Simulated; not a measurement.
# Settings and their price: hcp Mg, size series (64 atoms)

The cell holds 64 atoms: 64 Mg. Cell: a = 12.836 Å, b = 12.836 Å, c = 10.422 Å, α = 90.0°, β = 90.0°, γ = 120.0°. It derives from Mg (hcp), repeated 4×4×2. Hcp Mg (a = 3.209 Å, c = 5.211 Å), 4 x 4 x 2 conventional cells; every coordinate displaced by a Gaussian of 0.05 Å.

Geometry: as in the input.

Reference run: Kohn-Sham DFT, PBE, PAW (set soft_2), plane waves, cutoff 420 eV, k-mesh 2×2×2, fermi-dirac smearing of 0.1 eV.

- r.m.s. force component: 0.1447 eV/Å
- pressure: -0.3058 GPa
- SCF cycles: 6
- time: 2.3 min on 8 threads of Arm Neoverse V2, shared host

Variants, in no order:
A. dispersion D3(BJ)
B. functional r2SCAN (500 eV)
C. Γ point alone
D. support functions low

**Question.** Rank the variants by how far their forces lie from the reference's, least first.

D, A, B, C.

| variant | Δ force, r.m.s. (meV/Å) | share of r.m.s. force (%) |
| --- | --- | --- |
| D. support functions low | 0.436 | 0.301 |
| A. dispersion D3(BJ) | 0.99 | 0.684 |
| B. functional r2SCAN (500 eV) | 13.2 | 9.09 |
| C. Γ point alone | 28.3 | 19.6 |

[Hosts, paths, dates, database ids (printed as entryN), source tags and the programs' standing remarks are cut or masked in the printed files.]
